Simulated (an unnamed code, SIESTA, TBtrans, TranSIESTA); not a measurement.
# Pt(111) with the stacking steps - + + -: electron transport, part 2 of 4

A study of how the conductance of Pt(111) with the stacking steps - + + - changes with the level of theory. The current runs along the third cell vector; the first and last atoms are layers of the leads.

SIESTA 5.4.2, TranSIESTA 5.4.2, TBtrans 5.4.2 and the unnamed code; PBE, numerical atomic orbitals (DZP), PseudoDojo norm-conserving files converted to PSML; other levels are named step by step (the session's first sound run).

So far. Step 2 (The electrode): SIESTA lists orbital radii in bohr. The longest on the lead's atoms, 6.39 bohr, is 3.38 Å, so two such orbitals overlap up to 6.77 Å; the nearest atoms of layers two apart are 9.31 Å apart. The projectors of the pseudopotentials let the Hamiltonian reach a little farther than the overlap. Step 3 (The junction at zero bias, case PBE, DZP): The open region is not held to a fixed charge; it ends 9.4e-4 electron over neutrality, which is small.

## (4) T(E) at 0 V, case PBE, DZP

This step: PBE, numerical atomic orbitals (DZP), PseudoDojo norm-conserving files converted to PSML; open system by non-equilibrium Green functions (TBtrans 5.4.2).

With the Hamiltonian fixed, the transmission follows on an energy grid along the real axis; no further self-consistency is needed.

Contents of TBT.fdf:

```
TS.Voltage 0 eV
%block TBT.k
  18 0 0 0.0
  0 18 0 0.0
  0 0 1 0.0
%endblock TBT.k
%block TBT.Contour.line
  from -1.02 eV to 1.02 eV
  delta 0.04 eV
  method mid-rule
%endblock TBT.Contour.line
TBT.T.Bulk true
TBT.DOS.Gf true
TBT.T.Eig 0
TBT.Elecs.Eta 0.0001 eV
%include DEV.fdf
```

Launch:

```
> OMP_NUM_THREADS=1 mpirun -n 4 tbtrans TBT.fdf > dzp.tbt0.out
```

Numbers of over 12 decimals in the logs are rounded to 6 here.

What it wrote:

```text
[set-up: chosen lines alone; mixer, timer, moment and ruler lines and repeats of a warning are left out throughout]
                           *  WELCOME TO TBtrans  *
reinit: Reading from file TBT.fdf
reinit: System Label: DEV
tbt: Number of transport k-points = 164
tbt: Electronic temperature (reference)             =  300.0000 K
tbt: No applied bias
tbt:           >> Electrodes <<
tbt: >> Left
tbt:   Chemical shift                               =    0.000000 eV
tbt:   Electronic temperature                       =  300.000000 K
tbt:   Electrode self-energy imaginary Eta          =  0.1000E-03 eV
tbt: >> Right
tbt:   Chemical shift                               =    0.000000 eV
tbt:   Electronic temperature                       =  300.000000 K
tbt:   Electrode self-energy imaginary Eta          =  0.1000E-03 eV
ts:              >> TBtrans contour <<
 Left principal cell is perfect!
 Right principal cell is perfect!
Region (10): [A]-device
  [ 4 -- 13 ]
  [ 1 -- 3 ]
  [ 4 -- 5 ]
  [ 14 -- 16 ]
  [ 12 -- 13 ]
Region (6): [TRI] device region
tbt: Estimated file size of DEV.TBT.nc: 9.805 MB
[...]
Currents (ensure entire Fermi function window):
Left -> Right, V [V] / I [A]:  0.00000     V /  0.00000     A
Left -> Right, V [V] / P [W]:  0.00000     V /  0.00000     W
```

Numbers from this step:

```
transmission at the Fermi level : 0.9393
open channels of the lead       : 1.717
conductance                     : 0.9877 G₀
conductance per area            : 1.12e15 S/m²
```

One spin. Table of transmission by energy, zero at the Fermi level:

energy (eV), transmission and a bar from the least value:
```
   -1.000       1.23 ######################
   -0.920       1.20 #####################
   -0.880       1.21 ######################
   -0.800       1.17 ####################
   -0.720       1.20 #####################
   -0.640       1.18 #####################
   -0.600       1.24 #######################
   -0.520       1.19 #####################
   -0.440       1.28 ########################
   -0.360       1.19 #####################
   -0.320       1.28 ########################
   -0.240       1.48 ##############################
   -0.160       1.37 ###########################
   -0.120       1.21 ######################
   -0.040       1.04 ################
    0.000       0.94 #############
    0.040       0.97 ##############
    0.120       0.87 ###########
    0.160       0.84 ##########
    0.240       0.64 ####
    0.320       0.54 #
    0.360       0.52 
    0.440       0.52 
    0.520       0.52 
    0.600       0.54 #
    0.640       0.57 ##
    0.720       0.57 ##
    0.800       0.58 ##
    0.880       0.61 ###
    0.920       0.66 ####
    1.000       0.61 ###
```

At the mean Fermi level; k in fractions of b1, b2. Transmission by k, the first 40 of 164 rows:

```csv
k1,k2,weight,t
-0.4444,3.74e-17,0.006173,1.912
-0.3889,6.84e-18,0.006173,2.234
-0.3333,1.17e-17,0.006173,1.99
-0.2778,1.39e-17,0.006173,1.927
-0.2222,1.87e-17,0.006173,1.644
-0.1667,5.83e-18,0.006173,1.165
-0.1111,9.34e-18,0.006173,0.9725
-0.05556,4.67e-18,0.006173,0.9305
0,0,0.003086,0.002001
0.5,-3.25e-17,0.003086,1
-0.4444,0.05556,0.006173,0.6855
-0.3889,0.05556,0.006173,0.1127
-0.3333,0.05556,0.006173,2.168
-0.2778,0.05556,0.006173,1.165
-0.2222,0.05556,0.006173,0.9836
-0.1667,0.05556,0.006173,0.04316
-0.1111,0.05556,0.006173,0.9671
-0.05556,0.05556,0.006173,0.8905
0,0.05556,0.006173,0.9305
0.05556,0.05556,0.006173,0.9305
0.1111,0.05556,0.006173,0.8905
0.1667,0.05556,0.006173,0.9671
0.2222,0.05556,0.006173,0.0435
0.2778,0.05556,0.006173,0.9836
0.3333,0.05556,0.006173,1.165
0.3889,0.05556,0.006173,2.168
0.4444,0.05556,0.006173,0.1141
0.5,0.05556,0.006173,0.6851
-0.4444,0.1111,0.006173,0.2562
-0.3889,0.1111,0.006173,1.089
-0.3333,0.1111,0.006173,1.095
-0.2778,0.1111,0.006173,1.331
-0.2222,0.1111,0.006173,0.08475
-0.1667,0.1111,0.006173,0.05195
-0.1111,0.1111,0.006173,0.8487
-0.05556,0.1111,0.006173,0.9671
0,0.1111,0.006173,0.9726
0.05556,0.1111,0.006173,0.8905
0.1111,0.1111,0.006173,0.9725
0.1667,0.1111,0.006173,0.9671
```

Mulliken DOS an atom, one spin over height of the atomic layer and energy from the Fermi level.

Ten even steps from '0' (0.09 states/eV) to '9' (1.23 states/eV), each cell a mean:
```
2111111122
0122222101
0000000000
0000000000
0000000000
0000000000
0000000000
3210101223
5444444444
6789898766
9899899888
9887878889
8889998889
7767776778
5666766655
6666766656
6565556556
4455555445
2354345323
3454545433
5545454545
6555555556
```
Columns: height of the atomic layer (Å) from 8.02 to 28.7; rows upwards: energy from the Fermi level (eV) from -1 to 1.

One spin. Table of open channels of the lead by energy, zero at the Fermi level:

energy (eV), open channels of the lead and a bar from the least value:
```
   -1.000       1.68 ######################
   -0.920       1.68 ######################
   -0.800       1.57 ###################
   -0.720       1.52 ##################
   -0.600       1.64 #####################
   -0.520       1.76 #######################
   -0.440       1.89 ##########################
   -0.320       1.76 #######################
   -0.240       2.07 #############################
   -0.160       2.11 ##############################
   -0.040       1.84 #########################
    0.000       1.72 ######################
    0.040       1.75 #######################
    0.160       1.16 ###########
    0.240       1.05 #########
    0.320       1.03 #########
    0.440       0.58 
    0.520       0.58 
    0.600       0.62 #
    0.720       0.66 #
    0.800       0.69 ##
    0.920       0.77 ####
    1.000       0.73 ###
```

One spin; device region. Table of density of states, device by energy, zero at the Fermi level; read off at these points:

```csv
energy (eV),"density of states, device (states/eV)"
-1.000,7.02
-0.960,8.28
-0.920,6.64
-0.800,6.11
-0.720,5.35
-0.600,6.93
-0.520,7.37
-0.440,8.17
-0.400,8.72
-0.320,7.54
-0.240,9.27
-0.160,9.91
-0.120,12.9
-0.040,10.7
0.000,10.8
0.040,10.9
0.080,12.6
0.160,9.17
0.240,6.11
0.320,3.44
0.440,1.01
0.520,0.983
0.600,1.16
0.720,1.20
0.800,1.67
0.920,5.29
1.000,1.74
```

The conductance is 0.988 G0. By hand: With G0 = 2e²/h = 77.48 µS, G = 0.988 × 77.48 µS = 76.5 µS, a resistance of 13.1 kΩ a cell. Per area that is a resistance of 8.9e-4 Ω µm², or 0.391 fΩ m² once the contact resistance of the lead's 1.758 channels (thermal mean) is taken off.

## (5) The same cell by plane waves

This step: PBE, plane waves with PAW; transmission by layers (unnamed code).

Plane waves have no basis tied to the atoms, so this run checks the orbital bases from outside. It uses PAW potentials and a periodic cell whose end atoms stand for the leads. Level: PBE, plane waves with PAW; transmission by layers.

Contents of input.yaml:

```yaml
crystal:
  lattice:
    - [2.8072139213, 0.0, 0.0]
    - [1.4036069607, 2.4311185697, 0.0]
    - [0.0, 0.0, 36.6732890989]
  atoms:
    - { symbol: Pt, position: [0.0, 0.0, 0.03125] }
    - { symbol: Pt, position: [0.333333333, 0.333333333, 0.09375] }
    - { symbol: Pt, position: [0.666666667, 0.666666667, 0.15625] }
    - { symbol: Pt, position: [0.0, 0.0, 0.21875] }
    - { symbol: Pt, position: [0.333333333, 0.333333333, 0.28125] }
    - { symbol: Pt, position: [0.666666667, 0.666666667, 0.34375] }
    - { symbol: Pt, position: [0.333333333, 0.333333333, 0.40625] }
    - { symbol: Pt, position: [0.666666667, 0.666666667, 0.46875] }
    - { symbol: Pt, position: [0.0, 0.0, 0.53125] }
    - { symbol: Pt, position: [0.666666667, 0.666666667, 0.59375] }
    - { symbol: Pt, position: [0.0, 0.0, 0.65625] }
    - { symbol: Pt, position: [0.333333333, 0.333333333, 0.71875] }
    - { symbol: Pt, position: [0.666666667, 0.666666667, 0.78125] }
    - { symbol: Pt, position: [0.0, 0.0, 0.84375] }
    - { symbol: Pt, position: [0.333333333, 0.333333333, 0.90625] }
    - { symbol: Pt, position: [0.666666667, 0.666666667, 0.96875] }
kpoints:
  mp_grid: { grid: [10, 10, 1] }
hamiltonian:
  xc: pbe
scf:
  occupations: { method: fermi_dirac, width: 0.05 }
output:
  transmission: { leads: [[0, 3]], e_range: [-1.0, 1.0], de: 0.04, kmesh: [18, 18] }
  write_potential: true
  write_density: true
  volumetric_format: npy
```

Launch:

```
> dft run input.yaml --threads 4 --pin off --max-ram 14336MiB --backend cpu --events-out ev --progress --plain --runs-dir out
```

What it wrote:

```text
Engine: dft, aarch64-unknown-linux-gnu
Pseudopotentials: kind: paw
Pseudopotential: Pt, paw, valence charge 18, recommended cutoff 420 eV (normal), Pt.paw
Functional definition: PBE
  parameter kappa = 0.804
  parameter beta = 0.066725
  exchange = pbe_x(kappa = kappa, mu = beta*pi^2/3)
  correlation = pbe_c(beta = beta)
Crystal: 16 atoms, lattice volume = 250.283 Å³
Basis set: ecut = 420 eV, 4959 PW (Γ)
Bands: 173, of which v1, the nominal top of the filled ones, is band 144 counted from 1 (143 counted from 0)
Symmetry: 12 space group operations
Space group: P-3m1 (ITA 164), of the structure as read, at distance tolerance 6.3e-5 Å
k-points: 14 of 100
Non-local potential: Pt, projectors of the file, l = 0: 3, l = 1: 2, l = 2: 2, l = 3: 1
PAW form: soft (Blöchl's): semilocal exchange-correlation on the pseudo side does not see the compensation charge
PAW one-centre angular grid: Pt, 590 points (default); XC on 64 Gauss nodes
Initial density: superposition of atomic densities (neutral atoms: chi_scale 0, normalization atom), corrected by the library's trained network
Initial wavefunctions: pseudopotential atomic-orbital guess
Functional: x = pbe(κ = 0.804, μ = 0.219515), c = pbe(β = 0.066725)
SCF iter   1: F=—  HF=-200367.943414 eV  |F-HF|=—  |Δ(HF+E_count)|=         —  Δρ=4.45e-3  dr2=2.58e-1  ethr=1.77e-3  ⟨swp⟩=5.5  Hψ=7933  notcnv=0  defer=126
preconditioner: auto → Kerker (q_TF=auto, 2.793 Å⁻¹)  [metal: Δε(μ)=0.003 eV  Ē_g=8.543 eV  σ=0.050 eV  W_gap=0.01  n_scr=110 (ndim 8)  ℏωp=29.7 eV  f_vac=0.000  D(μ)=30.97/eV (n_scr^D=438)]
SCF iter   2: F=—  HF=-200367.956289 eV  |F-HF|=—  |Δ(HF+E_count)|=   1.29e-2  Δρ=2.38e-3  dr2=8.21e-2  ethr=8.95e-5  ⟨swp⟩=1.1  Hψ=2790  notcnv=0  defer=145
SCF iter   3: F=—  HF=-200367.959700 eV  |F-HF|=—  |Δ(HF+E_count)|=   3.41e-3  Δρ=2.53e-4  dr2=5.23e-3  ethr=2.85e-5  ⟨swp⟩=1.0  Hψ=2227  notcnv=0  defer=145
SCF iter   4: F=—  HF=-200367.959755 eV  |F-HF|=—  |Δ(HF+E_count)|=   5.51e-5  Δρ=1.03e-4  dr2=1.00e-3  ethr=1.82e-6  ⟨swp⟩=1.0  Hψ=2227  notcnv=0  defer=145
SCF iter   5: F=—  HF=-200367.959750 eV  |F-HF|=—  |Δ(HF+E_count)|=   5.62e-6  Δρ=2.51e-5  dr2=7.31e-5  ethr=3.48e-7  ⟨swp⟩=1.0  Hψ=2227  notcnv=0  defer=145
SCF iter   6: F=—  HF=-200367.959501 eV  |F-HF|=—  |Δ(HF+E_count)|=   2.48e-4  Δρ=6.27e-6  dr2=7.41e-7  ethr=2.54e-8  ⟨swp⟩=1.0  Hψ=2227  notcnv=0  defer=145
SCF iter   7: F=—  HF=-200367.959501 eV  |F-HF|=—  |Δ(HF+E_count)|=   1.39e-8  Δρ=1.76e-6  dr2=1.55e-7  ethr=3.47e-11  ⟨swp⟩=7.9  Hψ=7006  notcnv=0
SCF iter   8: F=-200367.959501 eV  HF=-200367.959501 eV  |F-HF|=1.46e-9  |Δ(HF+E_count)|=  7.86e-10  Δρ=5.11e-7  dr2=1.84e-9  ethr=3.47e-11  ⟨swp⟩=1.1  Hψ=2479  notcnv=0
SCF 1 converged in 8 iterations: F = -200367.959501 eV  dr2 = 1.84e-9
  greatest PAW one-centre occupation: 1.000 electrons in one spin orbital (limit 2), on the Pt atom at site 13 (counted from 0), in its partial waves of l = 0
transmission: 248 of 2479 steps passed
transmission: 496 of 2479 steps passed
[...]
transmission: 2479 of 2479 steps passed
SCF converged after 8 iterations
Free energy (F): -200367.959501 eV
Harris-Foulkes:  -200367.959501 eV  (|F-HF|=1.46e-9)
Internal energy: -200367.703993 eV  (E = F + TS)
E sigma→0 (E₀):  -200367.831747 eV
Entropy (-TS):   -0.255508 eV (-15.969 meV/atom)
Fermi energy:    22.302598 eV
--- Per-component energies (eV) ---
  E_band       = -2322.174181
  E_kinetic    = 10193.248877
  E_local      = -24154.029609  (includes V_loc(G=0)·N_el)
  E_nonlocal   = 3197.675579
  E_hartree    = 8947.624587
  E_xc         = -4185.568077
  E_vxc        = -4841.562485  (∫ρ·V_xc dr)
  E_paw        = -151262.589561  (= ΣΔE_a)
  E_vpaw       = -4612.759194  (= ΣTr[D̂ρ^β])
  E_aug_tail   = 0.003254  (compensation charges beyond the density's cutoff)
  E_ewald      = -43104.069044
  E_smearing   = -0.255508  (= −TS)
  E_closure    = -0.000000  (closes the sum)
  Σ components = -200367.959501   (vs F -200367.959501, Δ=0.00e0)
--- Band table (eV; the first three rows and the last of 14) ---
  k-point 0: bands = [... 140 lower, 21.0555, 21.0825, 21.0825, 21.2594, 21.2607, 21.4249, 21.4249, 21.4891, ... 25 higher]
  k-point 1: bands = [... 140 lower, 20.9278, 20.9800, 21.1003, 21.1293, 21.1618, 21.3972, 21.6052, 21.6124, ... 25 higher]
  k-point 2: bands = [... 140 lower, 21.0111, 21.1523, 21.2968, 21.3454, 21.3970, 21.6024, 21.6395, 21.8940, ... 25 higher]
  k-point 13: bands = [... 140 lower, 22.2286, 22.2419, 22.3033, 22.4111, 25.5058, 25.6258, 25.6282, 25.9995, ... 25 higher]
--- Transmission ---
  basis      : 61 plane waves across, 67 finite elements along
  points     : 37, standing for a mesh of 18 x 18
  energies   : 51 from -1.000000 to 1.000000 eV about the Fermi level, 0.040000 eV apart; the leads are filled to 0.000000 eV, and channels, transmission and decay are at 0.000000 eV
  crystal 0  : Pt3, at the sites [0, 3], period 6.8762 Å, over 29.80 Å; its Hamiltonian steps by up to 10.6 meV
    offset         : up to 0.0000 Å between an atom of the period and one for which it stands
    channels       : 1.793210e0 a spin
    conductance    : none, the energies end too early or step too widely for 300 K: set another output.transmission.e_range or a lower de, or, where they end at an eighth of basis.ecutwfc, a higher one
    slowest decay  : 0.1705 /Å at (-0.3333, 0.3333)
  junction   : crystal 0 to crystal 0, -0.70 to 29.10 Å
    transmission   : 1.001254e0 a spin
    conductance    : none, the energies end too early or step too widely for 300 K: set another output.transmission.e_range or a lower de, or, where they end at an eighth of basis.ecutwfc, a higher one
```

Run time: 62 s. Hardware: 4 threads; peak memory 1.2 GiB; 3.1 min of CPU time.

Numbers from this step:

```yaml
free_energy: -200367.9595 eV
transmission_at_the_fermi_level: 1.001
```

One spin. Table of transmission by energy, zero at the Fermi level:

```csv
energy (eV),transmission
-1.000,1.24
-0.920,1.16
-0.800,1.18
-0.720,1.16
-0.600,1.20
-0.520,1.20
-0.440,1.27
-0.320,1.31
-0.240,1.48
-0.160,1.29
-0.040,1.06
0.000,1.00
0.040,1.00
0.160,0.867
0.240,0.630
0.320,0.563
0.440,0.521
0.520,0.526
0.600,0.560
0.720,0.567
0.800,0.614
0.920,0.648
1.000,0.626
```

One spin. Open channels of the lead against energy, zero at the Fermi level:

```csv
energy (eV),open channels of the lead
-1.000,1.80
-0.960,1.72
-0.880,1.57
-0.840,1.52
-0.800,1.52
-0.720,1.52
-0.680,1.44
-0.640,1.56
-0.560,1.72
-0.520,1.76
-0.440,1.85
-0.400,1.80
-0.360,1.80
-0.280,1.93
-0.240,2.06
-0.200,2.08
-0.120,1.90
-0.080,1.95
-0.040,1.84
0.000,1.79
0.040,1.75
0.080,1.60
0.120,1.40
0.200,1.21
0.240,1.05
0.280,1.03
0.360,0.769
0.400,0.75
0.440,0.75
0.520,0.620
0.560,0.620
0.640,0.620
0.680,0.657
0.720,0.657
0.800,0.694
0.840,0.731
0.880,0.731
0.960,0.806
1.000,0.713
```

The transmission at the Fermi level is 1.00.

The transmission at the Fermi level comes to 1.00.

## (6) The junction at zero bias, case basis TZP, energy shift 0.002 Ry

This step: PBE, numerical atomic orbitals (TZP), PseudoDojo norm-conserving files converted to PSML; open system by non-equilibrium Green functions (TranSIESTA 5.4.2).

Changed here: basis TZP, energy shift 0.002 Ry. A smaller basis is cheaper as a rule and a larger one more complete; the conductance shows what that is worth. The electrode was run again at this level first.

Contents of DEV.fdf:

```
SystemLabel DEV
NumberOfAtoms 16
NumberOfSpecies 1
%block ChemicalSpeciesLabel
  1 78 Pt
%endblock ChemicalSpeciesLabel
LatticeConstant 1.0 Ang
%block LatticeVectors
  2.807214 0.000000 0.000000
  1.403607 2.431119 0.000000
  0.000000 0.000000 36.673289
%endblock LatticeVectors
AtomicCoordinatesFormat Ang
%block AtomicCoordinatesAndAtomicSpecies
  0.000000 0.000000 1.146040 1
  1.403607 0.810373 3.438121 1
  2.807214 1.620746 5.730201 1
  0.000000 0.000000 8.022282 1
  1.403607 0.810373 10.314363 1
  2.807214 1.620746 12.606443 1
  1.403607 0.810373 14.898524 1
  2.807214 1.620746 17.190604 1
  0.000000 0.000000 19.482685 1
  2.807214 1.620746 21.774765 1
  0.000000 0.000000 24.066846 1
  1.403607 0.810373 26.358927 1
  2.807214 1.620746 28.651007 1
  0.000000 0.000000 30.943088 1
  1.403607 0.810373 33.235168 1
  2.807214 1.620746 35.527249 1
%endblock AtomicCoordinatesAndAtomicSpecies
XC.Functional GGA
XC.Authors PBE
PAO.BasisSize TZP
PAO.EnergyShift 0.002 Ry
PAO.SplitNorm 0.15
Mesh.Cutoff 300 Ry
ElectronicTemperature 300 K
Spin non-polarized
MaxSCFIterations 200
SCF.MustConverge true
SCF.DM.Tolerance 0.002
SCF.H.Tolerance 0.03 eV
TS.SCF.DM.Tolerance 0.0001
TS.SCF.H.Tolerance 2.205e-04 Ry
SCF.Mixer.Method Pulay
SCF.Mixer.Weight 0.05
SCF.Mixer.History 10
WriteMullikenPop 1
%block kgrid.MonkhorstPack
  10 0 0 0.0
  0 10 0 0.0
  0 0 2 0.0
%endblock kgrid.MonkhorstPack
%block TS.Elecs
  Left
  Right
%endblock TS.Elecs
%block TS.Elec.Left
  HS ELEC.TSHS
  DM-init bulk
  chemical-potential Left
  semi-inf-direction -A3
  electrode-position 1
  bulk true
  Eta 0.0001 eV
  Out-of-core true
  tbt.Out-of-core false
%endblock TS.Elec.Left
%block TS.Elec.Right
  HS ELEC.TSHS
  DM-init bulk
  chemical-potential Right
  semi-inf-direction +A3
  electrode-position end -1
  bulk true
  Eta 0.0001 eV
  Out-of-core true
  tbt.Out-of-core false
%endblock TS.Elec.Right
%block TS.ChemPots
  Left
  Right
%endblock TS.ChemPots
%block TS.ChemPot.Left
  mu V/2
  contour.eq
    begin
      C-Left
      T-Left
    end
%endblock TS.ChemPot.Left
%block TS.Contour.C-Left
  part circle
  from -120.0 eV + V/2 to -10 kT + V/2
  points 40
  method g-legendre
%endblock TS.Contour.C-Left
%block TS.Contour.T-Left
  part tail
  from prev to inf
  points 10
  method g-fermi
%endblock TS.Contour.T-Left
%block TS.ChemPot.Right
  mu -V/2
  contour.eq
    begin
      C-Right
      T-Right
    end
%endblock TS.ChemPot.Right
%block TS.Contour.C-Right
  part circle
  from -120.0 eV - V/2 to -10 kT - V/2
  points 40
  method g-legendre
%endblock TS.Contour.C-Right
%block TS.Contour.T-Right
  part tail
  from prev to inf
  points 10
  method g-fermi
%endblock TS.Contour.T-Right
TS.Elecs.Neglect.Principal true
TS.Contours.Eq.Pole 2.5 eV
%block TS.Contours.nEq
  neq
%endblock TS.Contours.nEq
%block TS.Contour.nEq.neq
  part line
  from -|V|/2 - 5 kT to |V|/2 + 5 kT
  delta 0.02 eV
  method mid-rule
%endblock TS.Contour.nEq.neq
Diag.ParallelOverK true
SaveElectrostaticPotential true
DM.UseSaveDM true
SolutionMethod transiesta
TS.Voltage 0 eV
TS.SCF.dQ.Converge false
TS.Contours.nEq.Eta 0.005 eV
```

Launch:

```
> OMP_NUM_THREADS=1 mpirun -n 4 siesta DEV.fdf > long.scf0.out
```

What it wrote:

```text
[...]
initatomlists: Number of atoms, orbitals, and projectors:     16   400   512
siesta: k-grid: Number of k-points = 116
ts: Voltage                                         =    0.0000 Volts
Attempting to read DM, EDM from TSDE file... Failed...
Attempting to read DM from file... Failed...
InitMesh: MESH = 30 x 30 x 384 = 345600
[...]
iscf     Eharris(eV)        E_KS(eV)     FreeEng(eV)     dDmax    Ef(eV) dHmax(eV)
[...]
ts-scf:   37   -64228.694009   -64228.691910   -64228.691910  0.000570 -4.558379  0.002991
[...]
ts-scf:   39   -64228.698403   -64228.694921   -64228.694921  0.000321 -4.558379  0.002620
ts-q:   179.702    53.699     0.300    53.699     0.300  0.114E-02
ts-scf:   40   -64228.694293   -64228.694598   -64228.694598  0.000086 -4.558379  0.000753
[...]
SCF Convergence by DM+H criterion
max |DM_out - DM_in|         :     0.0000856229
max |H_out - H_in|      (eV) :     0.0007531243
     Q(TS) - Q(dev)          :     0.0011400257
SCF cycle converged after 40 iterations
Total charge                  [Q]  :    288.00114
Excess charge                [dQ]  :  1.14003E-03
siesta:         Total =  -56851.026194
siesta:         Fermi =      -4.558379
Job completed
```

The open region is not held to a fixed charge; it ends 0.0011 electron over neutrality, which is small.

[end of part 2 of 4]

[Logs are printed without paths, hosts, clocks, repeated set-up lines and the standing remarks that a program may print on its own settings, such as how far it seeks lower states.]

[Hosts, paths, dates, database ids (printed as entryN), source tags and the programs' standing remarks are cut or masked in the printed files.]

[The hand estimate by Mott's formula is printed only where it lies within 25 % of the full integral.]
